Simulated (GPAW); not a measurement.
**Near-edge structure at the O K edge of LiTi3O4 (Cmmm)**

Aim: the near-edge shape at the O K edge of LiTi3O4 (Cmmm), and what the core hole does to it.

Method: X-ray absorption from dipole matrix elements to empty bands, plane-wave PAW LDA, in GPAW 26.7.0.

## Step 1: Set-up

Symmetry: Cmmm, No. 65, orthorhombic system. The conventional cell has a = 6.076 Å, b = 8.340 Å, c = 2.964 Å, α = 90.00°, β = 90.00°, γ = 90.00°. Nearest to Ti lie 6 O at 2.09 to 2.12 Å. Nearest to Ti lie 6 O at 2.15 to 2.18 Å. Nearest to O lie 1 Li at 1.99 Å and 5 Ti at 2.12 to 2.18 Å. Nearest to O lie 4 Ti at 2.09 to 2.15 Å and 2 Li at 2.10 Å. Li has 6 O at 1.99 to 2.10 Å nearest. Farther neighbours and most contacts between anions are not listed.

Coordinates:

```xyz
8
Lattice="3.0379 -4.1698 0.0000 3.0379 4.1698 0.0000 0.0000 0.0000 2.9639" Properties=species:S:1:pos:R:3 pbc="T T T"
Ti    1.5190    2.0849    0.0000
Ti    1.5190   -2.0849    0.0000
Ti    0.0000    0.0000    1.4819
O     3.0379   -1.9944    1.4819
O     1.5521    0.0000    0.0000
O     3.0379    1.9944    1.4819
O     4.5237    0.0000    0.0000
Li    3.0379    0.0000    1.4819
```

## Step 2: Ground state of the crystal

The ground state comes first: it tells whether the system has a gap, which decides how the excited electron is treated.

The input, scf.py:

```python
import numpy as np
from ase import Atoms
from ase.parallel import parprint, paropen
from gpaw import GPAW, PW, FermiDirac, Mixer, MixerDif, setup_paths
from gpaw.test import gen
setup_paths.insert(0, '.')
gen('O', name='nch1s', xcname='LDA', corehole=(1, 0, 0), write_xml=True)
from gpaw.mpi import world
world.barrier()

atoms = Atoms('Ti3O4Li',
    cell=[[3.037941, -4.169799, 0],
     [3.037941, 4.169799, 0],
     [0, 0, 2.963858]],
    scaled_positions=[[0, 0.5, 0],
     [0.5, 0, 0],
     [0, 0, 0.5],
     [0.739152, 0.260848, 0.5],
     [0.255458, 0.255458, 0],
     [0.260848, 0.739152, 0.5],
     [0.744542, 0.744542, 0],
     [0.5, 0.5, 0.5]],
    pbc=True)
atoms.calc = calc = GPAW(legacy_gpaw=True, mode=PW(500, force_complex_dtype=True), xc='LDA', setups={3: 'nch1s'},
    kpts={'size': (5, 5, 8), 'gamma': True}, occupations=FermiDirac(0.05),
    charge=0, mixer=Mixer(0.1, 5, 50), maxiter=150,
    convergence={'density': 0.0001, 'eigenstates': 1e-6}, txt='scf.txt')
energy = atoms.get_potential_energy() + calc.get_reference_energy()
ef = calc.get_fermi_level()
out = dict(energy=energy, fermi=ef, forces=atoms.get_forces().tolist())
parprint(f'all-electron energy {energy:.4f} eV, Fermi level {ef:.4f} eV')
ev = np.array([[calc.get_eigenvalues(k, s) for k in range(len(calc.get_ibz_k_points()))] for s in range(calc.get_number_of_spins())])
out['homo'], out['lumo'], out['counts'] = ev[ev < ef].max(), ev[ev > ef].min(), sorted(set((ev < ef).sum((0, 2)).tolist()))
out['filled'] = (ev[:, 0] < ef).sum(1).tolist()
import json
with paropen('out.json', 'w') as f:
    json.dump(out, f)
```

Launch:

```
OMP_NUM_THREADS=1 mpirun -n 4 gpaw python scf.py
```

Numbers of over 12 decimals in the logs are rounded to 6 here.

The program printed:

```text
Input parameters:
  convergence: {density: 0.0001,
                eigenstates: 1e-06}
  kpts: {gamma: True,
         size: (5, 5, 8)}
  maxiter: 150
  mixer: {backend: pulay,
          beta: 0.1,
          method: separate,
          nmaxold: 5,
          weight: 50}
  mode: {ecut: 500.0,
         force_complex_dtype: True,
         name: pw}
  occupations: {fixmagmom: False,
                name: fermi-dirac,
                width: 0.05}
  setups: {3: nch1s}

Initialize ...

[... PAW data sets ...]

Reference energy: -77833.088247  # eV

Spin-paired calculation

[... convergence settings ...]
Symmetries present (total): 4
  [... symmetry matrices ...]

200 k-points: 5 x 5 x 8 Monkhorst-Pack grid + [0.000000,0.000000,1/16]
45 k-points in the irreducible part of the Brillouin zone
       k-points in crystal coordinates                weights
   0:     0.00000000    0.00000000    0.00000000          1/200
   1:     0.00000000    0.00000000    0.12500000          2/200
   2:     0.00000000    0.00000000    0.25000000          2/200
   3:     0.00000000    0.00000000    0.37500000          2/200
   4:     0.00000000    0.00000000    0.50000000          1/200
   5:     0.20000000   -0.20000000    0.00000000          2/200
   6:     0.20000000   -0.20000000    0.12500000          4/200
   7:     0.20000000   -0.20000000    0.25000000          4/200
   8:     0.20000000   -0.20000000    0.37500000          4/200
   9:     0.20000000   -0.20000000    0.50000000          2/200
          ...
  44:     0.40000000    0.40000000    0.50000000          2/200

Wave functions: Plane wave expansion
  Cutoff energy: 500.000 eV
  Number of coefficients (min, max): 1882, 1921
  Pulay-stress correction: 0.000000 eV/Ang^3 (de/decut=0.000000)
  Using FFTW library
  Wavefunction extrapolation:
    Improved wavefunction reuse through dual PAW basis

Occupation numbers: Fermi-Dirac:
  width: 0.0500  # eV

Eigensolver
   Davidson(niter=2)

Densities:
  Coarse grid: 27*27*16 grid
  Fine grid: 54*54*32 grid
  Total Charge: 0.000000

Density mixing:
  Method: separate
  Backend: pulay
  Linear mixing parameter: 0.1
  old densities: 5
  Width of damping distribution: 1.1
  Damping of long wavelength oscillations: 50

[... Hamiltonian set-up ...]
Number of atoms: 8
Number of atomic orbitals: 59
Number of bands in calculation: 41
Number of valence electrons: 61
Bands to converge: occupied

... initialized

Initializing position-dependent things.

Density initialized from atomic densities
Creating initial wave functions:
  41 bands from LCAO basis set

                 O
        Ti      Li
             TiO
            O       O
           Ti

Atomic positions and initial magnetic moments

Positions:
   0 Ti     1.518971    2.084900    0.000000    ( 0.0000,  0.0000,  0.0000)
   1 Ti     1.518971   -2.084900    0.000000    ( 0.0000,  0.0000,  0.0000)
   2 Ti     0.000000    0.000000    1.481929    ( 0.0000,  0.0000,  0.0000)
   3 O      3.037941   -1.994432    1.481929    ( 0.0000,  0.0000,  0.0000)
   4 O      1.552133    0.000000    0.000000    ( 0.0000,  0.0000,  0.0000)
   5 O      3.037941    1.994432    1.481929    ( 0.0000,  0.0000,  0.0000)
   6 O      4.523749   -0.000000    0.000000    ( 0.0000,  0.0000,  0.0000)
   7 Li     3.037941    0.000000    1.481929    ( 0.0000,  0.0000,  0.0000)

Unit cell:
           periodic     x           y           z      points  spacing
  1. axis:    yes    3.037941   -4.169799    0.000000    27     0.1819
  2. axis:    yes    3.037941    4.169799    0.000000    27     0.1819
  3. axis:    yes    0.000000    0.000000    2.963858    16     0.1852

  Lengths:   5.159100   5.159100   2.963858
  Angles:   90.000000  90.000000 107.848972

Effective grid spacing dv^(1/3) = 0.1860

iter:   1   -72.219604
iter:   2   -69.703924   -0.78  -1.11
iter:   3   -67.917965   -0.33  -1.23
iter:   4   -67.985545   -1.11  -1.53
iter:   5   -68.052310   -2.17  -1.57
iter:   6   -68.014932   -2.36  -1.60
iter:   7   -67.982154   -1.69  -2.18
iter:   8   -67.985690   -2.40  -2.56
iter:   9   -67.978085c  -3.45  -2.51
iter:  10   -67.980674c  -3.64  -2.65
iter:  11   -67.981949c  -3.86  -2.61
iter:  12   -67.985955c  -3.92  -2.56
iter:  13   -67.975460c  -3.09  -2.45
iter:  14   -67.974819c  -3.02  -2.88
iter:  15   -67.974854c  -3.75  -3.33
iter:  16   -67.974710c  -4.64  -3.41
iter:  17   -67.974723c  -5.03  -3.51
iter:  18   -67.974742c  -5.24  -3.78
iter:  19   -67.974710c  -5.68  -3.96
iter:  20   -67.974711c  -6.80c -4.02c

Converged after 20 iterations.

Dipole moment: (-0.000000, -0.000000, -0.000000) |e|*Ang

Energy contributions relative to reference atoms: (reference = -77833.088247)

Kinetic:        +43.421481
Potential:      -44.753485
External:        +0.000000
XC:             -66.451105
Entropy (-ST):   -0.030752
Local:           -0.176225
SIC:             +0.000000
--------------------------
Free energy:    -67.990087
Extrapolated:   -67.974711

Showing only first 2 kpts
 Kpt  Band  Eigenvalues  Occupancy
  0    28      7.59723    2.00000
  0    29      9.82901    1.99989
  0    30     10.02659    1.99455
  0    31     10.30453    1.17011

  1    28      8.21322    2.00000
  1    29      9.90107    1.99956
  1    30     10.00153    1.99669
  1    31     10.57989    0.01138

Fermi level: 10.32171

No gap
No difference between direct/indirect transitions

Forces in eV/Ang:
  0 Ti    0.00000   -0.00000    0.00000
  1 Ti   -0.00000   -0.00000    0.00000
  2 Ti    0.00000   -0.00000    0.00000
  3 O     0.00000   -0.36769    0.00000
  4 O    -0.44684   -0.00000    0.00000
  5 O     0.00000    0.36769    0.00000
  6 O     0.44684   -0.00000    0.00000
  7 Li    0.00000    0.00000    0.00000
Scalar-relativistic atomic LDA calculation for O (Oxygen, Z=8)
Core hole in 1s state (1s occupation: 2.0)
300 radial gridpoints.
|------------------------------------------------|
|------------------------------------------------|
[... the atom generator's iteration count ...]

Energy contributions:
-------------------------
Kinetic:      +74.266897
XC:            -7.772280
Potential:   -141.018865
-------------------------
Total:        -74.524248

state      eigenvalue         ekin         rmax
-----------------------------------------------
1s^2.0 :   -18.772897    28.821965        0.130
2s^2.0 :    -0.872866     3.204810        0.874
2p^4.0 :    -0.337925     2.553337        0.813
-----------------------------------------------
(units: Bohr and Hartree)

Generating PAW setup
Kinetic energy of the core from tauc = 57.689706
Cutoffs:
rc(s)=1.300
rc(p)=1.130
rc(d)=1.170
rc(vbar)=1.300
rc(comp)=1.260
rc(nct)=1.300

Kinetic energy of the core states: 57.643930
Charge: 0.0
Core electrons: 2.0
Valence electrons: 6.0
Pseudo-core charge: 0.000776
Shape function alpha=6.299
Pseudo-electron charge 5.666261
state    eigenvalue         norm
--------------------------------
2s(2) :    -0.872866     1.079797
*s    :     0.127134
2p(4) :    -0.337925     0.876472
*p    :     0.662075
*d    :     0.000000
--------------------------------

Diagonalizing with gridspacing h=0.050

state   all-electron     PAW
-------------------------------
2s:      -0.872866    -0.873954
2p:      -0.337925    -0.341740
*d:                    0.050276
*f:                    0.077289
-------------------------------
all-electron energy -77901.0630 eV, Fermi level 10.3217 eV
```

It took 25 s on 4 MPI ranks of Intel Xeon Platinum 8375C at 2.90GHz (Ice Lake), shared host; peak memory 0.23 GiB.

The mesh shows no gap, so the system is treated as a metal and the core electron is put at the Fermi level (neutral cell).

## Step 3: Spectrum without a core hole, O atom 4

Without a hole the spectrum is the empty density of states of the right symmetry on the absorber, weighted by matrix elements. It needs only the small cell and serves as the baseline. The data set with a hole of occupation 0 only carries the core orbital.

The absorber has 1 Li at 1.99 Å, 4 Ti at 2.12 Å and 1 Ti at 2.18 Å (distorted octahedral, site symmetry m2m).

The input, xas.py:

```python
import numpy as np
from ase import Atoms
from ase.parallel import parprint, paropen
from gpaw import GPAW, PW, FermiDirac, Mixer, MixerDif, setup_paths
from gpaw.test import gen
setup_paths.insert(0, '.')
gen('O', name='nch1s', xcname='LDA', corehole=(1, 0, 0), write_xml=True)
from gpaw.mpi import world
world.barrier()

atoms = Atoms('Ti3O4Li',
    cell=[[3.037941, -4.169799, 0],
     [3.037941, 4.169799, 0],
     [0, 0, 2.963858]],
    scaled_positions=[[0, 0.5, 0],
     [0.5, 0, 0],
     [0, 0, 0.5],
     [0.739152, 0.260848, 0.5],
     [0.255458, 0.255458, 0],
     [0.260848, 0.739152, 0.5],
     [0.744542, 0.744542, 0],
     [0.5, 0.5, 0.5]],
    pbc=True)
atoms.calc = calc = GPAW(legacy_gpaw=True, mode=PW(500, force_complex_dtype=True), xc='LDA', setups={3: 'nch1s'},
    kpts={'size': (7, 7, 11), 'gamma': True}, occupations=FermiDirac(0.1),
    charge=0, mixer=Mixer(0.1, 5, 50), maxiter=150,
    convergence={'density': 0.0001, 'eigenstates': 1e-6}, txt='scf.txt')
energy = atoms.get_potential_energy() + calc.get_reference_energy()
ef = calc.get_fermi_level()
out = dict(energy=energy, fermi=ef, forces=atoms.get_forces().tolist())
parprint(f'all-electron energy {energy:.4f} eV, Fermi level {ef:.4f} eV')
ev = np.array([[calc.get_eigenvalues(k, s) for k in range(len(calc.get_ibz_k_points()))] for s in range(calc.get_number_of_spins())])
out['homo'], out['lumo'], out['counts'] = ev[ev < ef].max(), ev[ev > ef].min(), sorted(set((ev < ef).sum((0, 2)).tolist()))
out['filled'] = (ev[:, 0] < ef).sum(1).tolist()

from ase.units import Ha
from gpaw.xas import dipole_matrix_elements
nb = int(calc.get_number_of_electrons() / 2) + 63
top, nb = nb, nb + 8 + nb // 12
nscf = calc.fixed_density(kpts={'size': (5, 5, 8), 'gamma': True}, nbands=nb,
    convergence={'bands': top, 'eigenstates': 5e-3}, maxiter=60, txt='nscf.txt')
cell = atoms.cell.array
ops = [cell.T @ U.T @ np.linalg.inv(cell.T) for U in nscf.wfs.kd.symmetry.op_scc]
E = np.arange(-25, 34, 0.1)
fwhm = np.interp(E, [4, 25], [0.9, 3.5])
Y, X, zero, highest = 0, 0, 1e9, 1e9
for spin in range(nscf.get_number_of_spins()):
    wfs = nscf.wfs
    mine = wfs.bd.get_slice()  # this rank's bands
    A = dipole_matrix_elements(wfs.setups[3])
    eps = np.zeros((wfs.kd.nibzkpts, nb))
    d = np.zeros((3, A.shape[1], wfs.kd.nibzkpts, nb), complex)
    for kpt in wfs.kpt_u:
        if kpt.s == spin and 3 in kpt.P_ani:
            eps[kpt.k, mine] = kpt.eps_n * Ha
            d[:, :, kpt.k, mine] = (kpt.weight * wfs.nspins / 2) ** 0.5 * np.inner(A, kpt.P_ani[3])
    world.sum(eps)
    world.sum(d)
    T = np.einsum('amkn,bmkn->abkn', d, d.conj()).real
    T = sum(np.einsum('ai,ijkn,bj->abkn', R, T, R) for R in ops) / len(ops)
    empty = eps > ef
    zero, highest = min(zero, eps[empty].min()), min(highest, eps[:, top - 1].min())
    lines = [(eps, T, empty)] if spin == 0 else lines + [(eps, T, empty)]
for eps, T, empty in lines:
    f = np.einsum('aakn->akn', T).reshape(3, -1)
    x = eps.ravel() - zero
    w = np.interp(x, E, fwhm) / 2.35482
    g = np.exp(-0.5 * ((E[:, None] - x) / w) ** 2) / (w * (2 * np.pi) ** 0.5)
    Y = Y + (f * empty.ravel()) @ g.T
    X = X + (f * ~empty.ravel()) @ g.T
out.update(E=E.round(2).tolist(), xas=Y.tolist(), xes=X.tolist(), zero=zero, valid=highest - zero, nk=len(eps), nb=nb)
for i in range(0, len(E), 10):
    parprint(f'{E[i]:7.2f}', *(f'{v:10.3e}' for v in Y[:, i]))
import json
with paropen('out.json', 'w') as f:
    json.dump(out, f)
```

Launch:

```
OMP_NUM_THREADS=1 mpirun -n 4 gpaw python xas.py
```

The program printed:

```text
Input parameters:
  convergence: {density: 0.0001,
                eigenstates: 1e-06}
  kpts: {gamma: True,
         size: (7, 7, 11)}
  maxiter: 150
  mixer: {backend: pulay,
          beta: 0.1,
          method: separate,
          nmaxold: 5,
          weight: 50}
  mode: {ecut: 500.0,
         force_complex_dtype: True,
         name: pw}
  occupations: {fixmagmom: False,
                name: fermi-dirac,
[...]
*p    :     0.662075
*d    :     0.000000
--------------------------------

Diagonalizing with gridspacing h=0.050

state   all-electron     PAW
-------------------------------
2s:      -0.872866    -0.873954
2p:      -0.337925    -0.341740
*d:                    0.050276
*f:                    0.077289
-------------------------------
all-electron energy -77901.0596 eV, Fermi level 10.3381 eV
[...]
32.00  8.428e-05  7.701e-05  1.226e-04
  33.00  5.929e-05  5.066e-05  8.649e-05
[key lines of the parts left out:]
Converged after 18 iterations.
Dipole moment: (-0.000000, -0.000000, -0.000000) |e|*Ang
Free energy:    -68.034225
Fermi level: 10.33806
```

Wall time 66 s (4 MPI ranks); peak memory 0.36 GiB.

The O K spectrum, O atom 4, no core hole (energy from the lowest empty level; intensity scaled to a mean of 1 over the first 20 eV; polarised curves are means over the symmetry-equivalent atoms):

```
E (eV)  isotropic  ε ∥ x  ε ∥ y  ε ∥ z
  -2.0       0.00   0.00   0.00   0.00
  -1.5       0.00   0.00   0.00   0.00
  -1.0       0.00   0.00   0.01   0.00
  -0.5       0.08   0.06   0.14   0.05
   0.0       0.54   0.37   0.95   0.30
   0.5       1.34   0.97   2.26   0.79
   1.0       1.69   1.34   2.48   1.25
   1.5       1.60   1.41   1.67   1.73
   2.0       1.56   1.59   1.30   1.78
   2.5       1.80   1.76   1.86   1.76
   3.0       1.88   2.10   1.37   2.17
   3.5       1.70   2.45   0.40   2.26
   4.0       1.26   1.83   0.31   1.64
   4.5       0.69   0.78   0.47   0.81
   5.0       0.59   0.56   0.54   0.67
   5.5       0.64   0.72   0.43   0.78
   6.0       0.67   0.83   0.37   0.79
   6.5       0.75   0.97   0.49   0.80
   7.0       0.81   1.03   0.62   0.78
   7.5       0.85   1.03   0.71   0.81
   8.0       0.93   1.03   0.86   0.91
   8.5       1.01   1.03   1.02   1.00
   9.0       1.04   1.03   1.11   0.97
   9.5       1.11   1.12   1.24   0.96
  10.0       1.39   1.43   1.55   1.19
  10.5       1.81   1.79   2.01   1.64
  11.0       2.08   1.90   2.41   1.93
  11.5       1.99   1.68   2.46   1.82
  12.0       1.61   1.29   2.11   1.45
  12.5       1.19   0.93   1.57   1.07
  13.0       0.86   0.66   1.10   0.81
  13.5       0.65   0.48   0.79   0.66
  14.0       0.53   0.37   0.64   0.58
  14.5       0.49   0.32   0.58   0.56
  15.0       0.50   0.33   0.58   0.60
  15.5       0.56   0.40   0.60   0.67
  16.0       0.61   0.49   0.61   0.72
  16.5       0.62   0.57   0.57   0.71
  17.0       0.59   0.62   0.51   0.64
  17.5       0.53   0.61   0.43   0.54
  18.0       0.45   0.56   0.35   0.45
  18.5       0.39   0.49   0.29   0.39
  19.0       0.34   0.42   0.26   0.35
  19.5       0.31   0.37   0.24   0.32
  20.0       0.30   0.34   0.24   0.31
  20.5       0.29   0.32   0.25   0.30
  21.0       0.30   0.32   0.27   0.30
  21.5       0.30   0.32   0.29   0.30
  22.0       0.32   0.32   0.32   0.31
  22.5       0.33   0.33   0.35   0.31
  23.0       0.35   0.35   0.38   0.32
  23.5       0.37   0.37   0.40   0.33
  24.0       0.40   0.41   0.43   0.34
  24.5       0.43   0.46   0.48   0.36
  25.0       0.49   0.54   0.53   0.39
  25.5       0.56   0.65   0.61   0.43
  26.0       0.66   0.78   0.71   0.48
  26.5       0.78   0.93   0.83   0.57
  27.0       0.91   1.10   0.96   0.68
  27.5       1.06   1.26   1.11   0.83
  28.0       1.22   1.39   1.25   1.02
  28.5       1.37   1.50   1.38   1.23
  29.0       1.49   1.55   1.47   1.44
  29.5       1.55   1.54   1.50   1.61
  30.0       1.55   1.48   1.46   1.72
  30.5       1.48   1.37   1.35   1.73
  31.0       1.36   1.22   1.19   1.66
  31.5       1.19   1.07   1.01   1.51
  32.0       1.02   0.91   0.83   1.32
```

Main maxima below 24 eV (height): 1.0 eV (1.69), 2.8 eV (1.90), 11.1 eV (2.09) and 16.4 eV (0.62). A K edge sees empty p states; the first features are O p mixed into the empty d states of the Ti neighbours, and the broad ones above probably into the cations' higher empty bands.

The same matrix elements for filled bands give the O K emission of O atom 4 (ground-state approximation; energy from the lowest empty level, largest value 1):

```
E (eV)  emission
-24.00      0.00
-23.25      0.00
-22.50      0.00
-21.75      0.00
-21.00      0.00
-20.25      0.00
-19.50      0.00
-18.75      0.00
-18.00      0.00
-17.25      0.00
-16.50      0.00
-15.75      0.00
-15.00      0.00
-14.25      0.00
-13.50      0.00
-12.75      0.00
-12.00      0.00
-11.25      0.00
-10.50      0.00
 -9.75      0.00
 -9.00      0.10
 -8.25      0.53
 -7.50      0.87
 -6.75      0.96
 -6.00      0.71
 -5.25      0.38
 -4.50      0.06
 -3.75      0.00
 -3.00      0.00
 -2.25      0.01
 -1.50      0.04
 -0.75      0.06
  0.00      0.04
  0.75      0.00
  1.50      0.00
  2.25      0.00
  3.00      0.00
```

Emission maxima: -7.0 eV (1.00) and -0.6 eV (0.07).

(Part 1 of 4 ends here.)

[Banner, clock and machine lines of the logs are left out without a mark of their own.]

[Logs are printed without paths, hosts, clocks, repeated set-up lines and the standing remarks that a program may print on its own settings, such as how far it seeks lower states.]

[Hosts, paths, dates, database ids (printed as entryN), source tags and the programs' standing remarks are cut or masked in the printed files.]

[Lists of maxima count a maximum above −3 eV only where it reaches 4 % of the highest in the window and stands out from its surroundings by 2 % of it (1.5 % where it reaches 55 %); shoulders and weaker maxima are passed over, and of the rest the first, up to two pre-edge ones and the few strongest are named.]
